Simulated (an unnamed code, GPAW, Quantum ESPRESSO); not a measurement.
# The valence band of CdS as photoemission sees it, part 3 of 8

Wanted: projected DOS of CdS, weighted into photoemission and X-ray emission spectra, at several levels of theory.

unnamed code, Quantum ESPRESSO 7.5 and GPAW 26.7.0; DFT, PBE, plane-wave PAW, default files, scalar-relativistic (the session's first sound run).

So far. Step 2 (Self-consistent run, DOS and bands): At this level the gap is 1.20 eV on the path.

The database entry behind the starting cell differs from later determinations by our own check (about 0.35 % long), so it need not match the best structure at ambient conditions.

## Step 4: The same cell in Quantum ESPRESSO

This step: DFT, PBE, plane waves, ultrasoft GBRV pseudopotentials, scalar-relativistic (Quantum ESPRESSO 7.5).

The main run's cell is run in Quantum ESPRESSO, with other potentials, to see which digits hang on the program.

Input file scf.in:

```
&control
  calculation = 'scf'
  prefix = 'pes'
  outdir = './tmp'
  pseudo_dir = './pp'
  tprnfor = .true.
  tstress = .true.
/
&system
  ibrav = 0
  nat = 4
  ntyp = 2
  ecutwfc = 40.0
  ecutrho = 200.0
  occupations = 'smearing'
  nbnd = 30
  smearing = 'fd'
  degauss = 0.00147
/
&electrons
  conv_thr = 2.4e-08
  mixing_beta = 0.5
  electron_maxstep = 120
/
ATOMIC_SPECIES
Cd 112.4140 cd_pbe_v1.uspp.F.UPF
S 32.0600 s_pbe_v1.4.uspp.F.UPF
CELL_PARAMETERS angstrom
 4.150000000 0.000000000 0.000000000
 -2.075000000 3.594005426 0.000000000
 0.000000000 0.000000000 6.737000000
ATOMIC_POSITIONS crystal
Cd 0.666666667 0.333333333 0.500000000
Cd 0.333333333 0.666666667 0.000000000
S 0.666666667 0.333333333 0.875000000
S 0.333333333 0.666666667 0.375000000
K_POINTS automatic
6 6 4 0 0 0
```

Started as:

```bash
OMP_NUM_THREADS=1 mpirun -n 4 pw.x -nk 4 -in scf.in > scf.out
```

What it wrote:

```text
Program PWSCF v.7.5 starts

     This program is part of the open-source Quantum ESPRESSO suite
     for quantum simulation of materials; please cite
         "P. Giannozzi et al., J. Phys.:Condens. Matter 21 395502 (2009);
         "P. Giannozzi et al., J. Phys.:Condens. Matter 29 465901 (2017);
         "P. Giannozzi et al., J. Chem. Phys. 152 154105 (2020);
          URL
     in publications or presentations arising from this work. More details at

     Parallel version (MPI & OpenMP), running on       4 processor cores
     Number of MPI processes:                 4
     Threads/MPI process:                     1

     MPI processes distributed on     1 nodes
     239759 MiB available memory on the printing compute node when the environment starts

     Current dimensions of program PWSCF are:
     Max number of different atomic species (ntypx) = 10
     Max number of k-points (npk) =  40000
     Max angular momentum in pseudopotentials (lmaxx) =  4
     Message from routine setup:
     using ibrav=0 with symmetry is DISCOURAGED, use correct ibrav instead

     K-points division:     npool     =       4
     Subspace diagonalization in iterative solution of the eigenvalue problem:
     a serial algorithm will be used

     G-vector sticks info
     --------------------
     sticks:   dense  smooth     PW     G-vecs:    dense   smooth      PW
     Sum         847     673    199                32427    23199    3791

     Using Slab Decomposition

     bravais-lattice index     =            0
     lattice parameter (alat)  =       7.8424  a.u.
     unit-cell volume          =     678.0941 (a.u.)^3
     number of atoms/cell      =            4
     number of atomic types    =            2
     number of electrons       =        36.00
     number of Kohn-Sham states=           30
     kinetic-energy cutoff     =      40.0000  Ry
     charge density cutoff     =     200.0000  Ry
     scf convergence threshold =      2.4E-08
     mixing beta               =       0.5000
     number of iterations used =            8  plain     mixing
     Exchange-correlation=  SLA  PW   PBX  PBC
                           (   1   4   3   4   0   0   0)

     celldm(1)=   7.842363  celldm(2)=   0.000000  celldm(3)=   0.000000
     celldm(4)=   0.000000  celldm(5)=   0.000000  celldm(6)=   0.000000

     crystal axes: (cart. coord. in units of alat)
               a(1) = (   1.000000   0.000000   0.000000 )
               a(2) = (  -0.500000   0.866025   0.000000 )
               a(3) = (   0.000000   0.000000   1.623373 )

     reciprocal axes: (cart. coord. in units 2 pi/alat)
               b(1) = (  1.000000  0.577350 -0.000000 )
               b(2) = (  0.000000  1.154701  0.000000 )
               b(3) = (  0.000000 -0.000000  0.616001 )

     PseudoPot. # 1 for Cd read from file:
     ./pp/cd_pbe_v1.uspp.F.UPF
     Pseudo is Ultrasoft + core correction, Zval = 12.0
     Generated by new atomic code, or converted to UPF format
     Using radial grid of  889 points,  6 beta functions with:
                l(1) =   0
                l(2) =   0
                l(3) =   1
                l(4) =   1
                l(5) =   2
                l(6) =   2
     Q(r) pseudized with  6 coefficients,  rinner =    1.000   1.000   1.000
                                                       1.000   1.000

     PseudoPot. # 2 for S  read from file:
     ./pp/s_pbe_v1.4.uspp.F.UPF
     Pseudo is Ultrasoft + core correction, Zval =  6.0
     Generated by new atomic code, or converted to UPF format
     Using radial grid of  907 points,  6 beta functions with:
                l(1) =   0
                l(2) =   0
                l(3) =   1
                l(4) =   1
                l(5) =   2
                l(6) =   2
     Q(r) pseudized with  8 coefficients,  rinner =    1.300   1.300   1.300
                                                       1.300   1.300

     atomic species   valence    mass     pseudopotential
     Cd               12.00   112.41400     Cd( 1.00)
     S                 6.00    32.06000     S ( 1.00)

     12 Sym. Ops. (no inversion) found ( 6 have fractional translation)

   Cartesian axes

     site n.     atom                  positions (alat units)
         1        Cd     tau(   1) = (   0.5000000   0.2886751   0.8116867  )
         2        Cd     tau(   2) = (  -0.0000000   0.5773503   0.0000000  )
         3        S      tau(   3) = (   0.5000000   0.2886751   1.4204518  )
         4        S      tau(   4) = (  -0.0000000   0.5773503   0.6087651  )

     number of k points=    21  Fermi-Dirac smearing, width (Ry)=  0.0015
                       cart. coord. in units 2pi/alat
        k(    1) = (   0.0000000   0.0000000   0.0000000), wk =   0.0138889
        k(    2) = (   0.0000000   0.0000000   0.1540003), wk =   0.0277778
        k(    3) = (   0.0000000   0.0000000  -0.3080006), wk =   0.0138889
        k(    4) = (   0.0000000   0.1924501   0.0000000), wk =   0.0833333
        k(    5) = (   0.0000000   0.1924501   0.1540003), wk =   0.1666667
        k(    6) = (   0.0000000   0.1924501  -0.3080006), wk =   0.0833333
        k(    7) = (   0.0000000   0.3849002   0.0000000), wk =   0.0833333
        k(    8) = (   0.0000000   0.3849002   0.1540003), wk =   0.1666667
        k(    9) = (   0.0000000   0.3849002  -0.3080006), wk =   0.0833333
        k(   10) = (   0.0000000  -0.5773503   0.0000000), wk =   0.0416667
        k(   11) = (   0.0000000  -0.5773503   0.1540003), wk =   0.0833333
        k(   12) = (   0.0000000  -0.5773503  -0.3080006), wk =   0.0416667
        k(   13) = (   0.1666667   0.2886751   0.0000000), wk =   0.0833333
        k(   14) = (   0.1666667   0.2886751   0.1540003), wk =   0.1666667
        k(   15) = (   0.1666667   0.2886751  -0.3080006), wk =   0.0833333
        k(   16) = (   0.1666667   0.4811252   0.0000000), wk =   0.1666667
        k(   17) = (   0.1666667   0.4811252   0.1540003), wk =   0.3333333
        k(   18) = (   0.1666667   0.4811252  -0.3080006), wk =   0.1666667
        k(   19) = (   0.3333333   0.5773503   0.0000000), wk =   0.0277778
        k(   20) = (   0.3333333   0.5773503   0.1540003), wk =   0.0555556
        k(   21) = (   0.3333333   0.5773503  -0.3080006), wk =   0.0277778

     Dense  grid:    32427 G-vectors     FFT dimensions: (  36,  36,  60)

     Smooth grid:    23199 G-vectors     FFT dimensions: (  32,  32,  54)

     Check: negative core charge=   -0.000002

[...]
Davidson diagonalization with overlap
     ethr =  2.32E-07,  avg # of iterations =  6.0

     negative rho (up, down):  4.425E-02 0.000E+00

     total energy              =    -277.83127486 Ry
     estimated scf accuracy    <       0.00000509 Ry

     iteration #  6     ecut=    40.00 Ry     beta= 0.50
     Davidson diagonalization with overlap
     ethr =  1.42E-08,  avg # of iterations =  4.1

     negative rho (up, down):  4.431E-02 0.000E+00

     total energy              =    -277.83127707 Ry
     estimated scf accuracy    <       0.00000104 Ry

     iteration #  7     ecut=    40.00 Ry     beta= 0.50
     Davidson diagonalization with overlap
     ethr =  2.88E-09,  avg # of iterations =  2.3

     negative rho (up, down):  4.431E-02 0.000E+00

     total energy              =    -277.83127727 Ry
     estimated scf accuracy    <       0.00000004 Ry

     iteration #  8     ecut=    40.00 Ry     beta= 0.50
     Davidson diagonalization with overlap
     ethr =  1.17E-10,  avg # of iterations =  4.5

     negative rho (up, down):  4.431E-02 0.000E+00

     End of self-consistent calculation

          k = 0.0000 0.0000 0.0000 (  2875 PWs)   bands (ev):

    -6.8531  -6.4204  -2.1944  -2.1723  -2.1723  -2.0865  -2.0865  -1.7722
    -1.7722  -1.6822  -1.6822  -1.3489   1.1093   4.7001   4.7001   5.4234
     5.4679   5.4679   6.6323   8.2313  11.9027  11.9027  12.2280  13.0095
    13.0095  13.1331  15.3317  15.3317  16.0275  17.0040

          k = 0.0000 0.0000 0.1540 (  2888 PWs)   bands (ev):

    -6.7886  -6.4817  -2.1631  -2.1631  -2.1493  -2.1026  -2.1026  -1.7561
    -1.7561  -1.6924  -1.6924  -1.6164   1.7212   4.4255   4.8059   4.8059
     5.3482   5.3482   7.5211   8.3025  11.7475  11.9756  11.9756  12.5227
    12.7257  12.7257  15.7957  15.7957  16.0965  17.4875

          k = 0.0000 0.0000-0.3080 (  2894 PWs)   bands (ev):

    -6.6336  -6.6336  -2.1363  -2.1363  -2.1363  -2.1363  -1.9710  -1.9710
    -1.7213  -1.7213  -1.7213  -1.7213   3.0045   3.0045   5.0701   5.0701
     5.0701   5.0701   8.2787   8.2787  11.6231  11.6231  12.2586  12.2586
    12.2586  12.2586  16.6603  16.6613  16.9554  16.9554

          k = 0.0000 0.1925 0.0000 (  2874 PWs)   bands (ev):

    -6.7597  -6.3809  -2.1610  -2.1370  -2.1045  -2.0413  -2.0340  -1.7919
    -1.7697  -1.7173  -1.6741  -1.2869   1.2900   3.7468   4.2710   4.3877
     5.2200   5.2836   7.7733   9.0827  11.1968  12.2545  12.2578  12.8006
    12.9789  13.5699  14.2660  15.0908  17.1281  17.6515

          k = 0.0000 0.1925 0.1540 (  2886 PWs)   bands (ev):

    -6.7020  -6.4332  -2.1386  -2.1243  -2.0864  -2.0516  -2.0501  -1.7771
    -1.7544  -1.7474  -1.6867  -1.5013   1.8127   3.7528   3.9861   4.5091
     4.9847   5.1408   8.2387   9.1468  11.1876  11.5796  12.2533  12.3734
    13.0601  13.2667  14.9246  15.5360  17.3472  17.5755

          k = 0.0000 0.1925-0.3080 (  2886 PWs)   bands (ev):

    -6.5649  -6.5649  -2.0994  -2.0994  -2.0904  -2.0904  -1.9388  -1.9388
[...]
12.7409  12.7409  16.1159  16.1159  16.6568  16.6568

          k = 0.0000 0.3849 0.0000 (  2890 PWs)   bands (ev):

[...]
13.7827  14.2436  14.9334  16.0384  16.5866  17.6850

          k = 0.0000 0.3849 0.1540 (  2895 PWs)   bands (ev):

[...]
13.3337  14.4607  14.6799  16.2473  16.9375  17.6097

          k = 0.0000 0.3849-0.3080 (  2906 PWs)   bands (ev):

[...]
13.5547  13.5547  15.7489  15.7489  16.8896  16.8897

          k = 0.0000-0.5774 0.0000 (  2906 PWs)   bands (ev):

[...]
13.8179  15.5798  16.1417  16.8530  17.2324  17.7334

          k = 0.0000-0.5774 0.1540 (  2896 PWs)   bands (ev):

[...]
13.6884  15.1484  15.7620  17.4437  17.8096  17.9577

          k = 0.0000-0.5774-0.3080 (  2904 PWs)   bands (ev):

[...]
13.8061  13.8061  16.3514  16.3514  17.9392  17.9392

          k = 0.1667 0.2887 0.0000 (  2894 PWs)   bands (ev):

[...]
13.5635  14.0551  15.0635  15.0976  17.2630  17.5888

          k = 0.1667 0.2887 0.1540 (  2892 PWs)   bands (ev):

[...]
13.3161  13.9886  15.3125  15.3895  17.2381  17.3433

          k = 0.1667 0.2887-0.3080 (  2912 PWs)   bands (ev):

[...]
13.4045  13.4045  15.8562  15.8562  16.8531  16.8531

          k = 0.1667 0.4811 0.0000 (  2895 PWs)   bands (ev):

[...]
13.9828  14.4928  15.6414  16.1996  17.1332  17.8668

          k = 0.1667 0.4811 0.1540 (  2906 PWs)   bands (ev):

[...]
13.7968  14.5930  15.4620  16.3000  17.6919  17.9404

          k = 0.1667 0.4811-0.3080 (  2896 PWs)   bands (ev):

[...]
13.8831  13.8831  16.0698  16.0698  18.0851  18.0852

          k = 0.3333 0.5774 0.0000 (  2898 PWs)   bands (ev):

[...]
-1.7538  -1.6968  -1.2154  -1.2154   1.8081   1.8081   2.4011   3.6219
     3.6219   3.8618  10.1198  10.5071  10.5071  12.6175  12.8788  12.8788
    14.1005  14.1005  14.8219  16.5030  16.5030  16.5748

          k = 0.3333 0.5774 0.1540 (  2907 PWs)   bands (ev):

    -6.3318  -6.3318  -2.0772  -1.9778  -1.9778  -1.8958  -1.7734  -1.7734
    -1.7557  -1.7258  -1.2063  -1.2063   1.6228   1.6228   2.5902   3.6098
     3.9931   3.9931  10.2101  10.2101  10.5577  12.1877  12.1877  12.3892
    14.7467  14.8532  14.8532  15.4133  16.8135  16.8135

          k = 0.3333 0.5774-0.3080 (  2910 PWs)   bands (ev):

    -6.3264  -6.3264  -2.0040  -2.0040  -1.9803  -1.9803  -1.7661  -1.7661
    -1.7538  -1.7538  -1.1973  -1.1973   1.4783   1.4783   3.0706   3.0706
     4.3476   4.3476   9.8352   9.8352  11.5594  11.5594  11.9050  11.9050
    14.7498  14.7498  15.0446  15.0446  17.7297  17.7297

     the Fermi energy is     6.0119 ev

!    total energy              =    -277.83127732 Ry
     estimated scf accuracy    <          1.8E-09 Ry
     smearing contrib. (-TS)   =      -0.00000000 Ry
     internal energy E=F+TS    =    -277.83127732 Ry

     The total energy is F=E-TS. E is the sum of the following terms:
     one-electron contribution =     -78.27386495 Ry
     hartree contribution      =      65.94774662 Ry
     xc contribution           =     -95.74177336 Ry
     ewald contribution        =    -169.76338563 Ry

     convergence has been achieved in   8 iterations

     negative rho (up, down):  4.431E-02 0.000E+00

     Forces acting on atoms (cartesian axes, Ry/au):

     atom    1 type  1   force =     0.00000000    0.00000000   -0.00270685
     atom    2 type  1   force =     0.00000000   -0.00000000   -0.00270685
     atom    3 type  2   force =    -0.00000000   -0.00000000    0.00270685
     atom    4 type  2   force =     0.00000000   -0.00000000    0.00270685

     Total force =     0.005414     Total SCF correction =     0.000209

     Computing stress (Cartesian axis) and pressure

     negative rho (up, down):  4.431E-02 0.000E+00
          total   stress  (Ry/bohr**3)                   (kbar)     P=       21.71
   0.00013305  -0.00000000   0.00000000           19.57       -0.00        0.00
   0.00000000   0.00013305   0.00000000            0.00       19.57        0.00
   0.00000000   0.00000000   0.00017668            0.00        0.00       25.99

     XML data file, charge density, pseudopotentials, collected wavefunctions

     Called by init_run:

     Called by electrons:

     Called by c_bands:

     Called by *egterg:

     Called by h_psi:

     General routines

     Parallel routines

=------------------------------------------------------------------------------=
   JOB DONE.
=------------------------------------------------------------------------------=
```

Numbers from this step:

```
free energy       : -3780.0871 eV
Fermi energy      : 6.012 eV
pressure          : 2.171 GPa
gap on the k-mesh : 1.164 eV
```

At this level the gap is 1.16 eV on the k-mesh of the self-consistent run, which can miss the band edges.

(Part 3 of 8 ends here.)

[Logs are printed without paths, hosts, clocks, repeated set-up lines and the standing remarks that a program may print on its own settings, such as how far it seeks lower states.]

[Hosts, paths, dates, database ids (printed as entryN), source tags and the programs' standing remarks are cut or masked in the printed files.]

[Maps of the electrostatic potential energy from the unnamed code leave out the sawtooth potential of an applied field or a dipole correction, so their vacuum need not be flat; work functions include it.]

[Peak lists hold at most the 14 tallest peaks of each spectrum; further lines can be left out.]
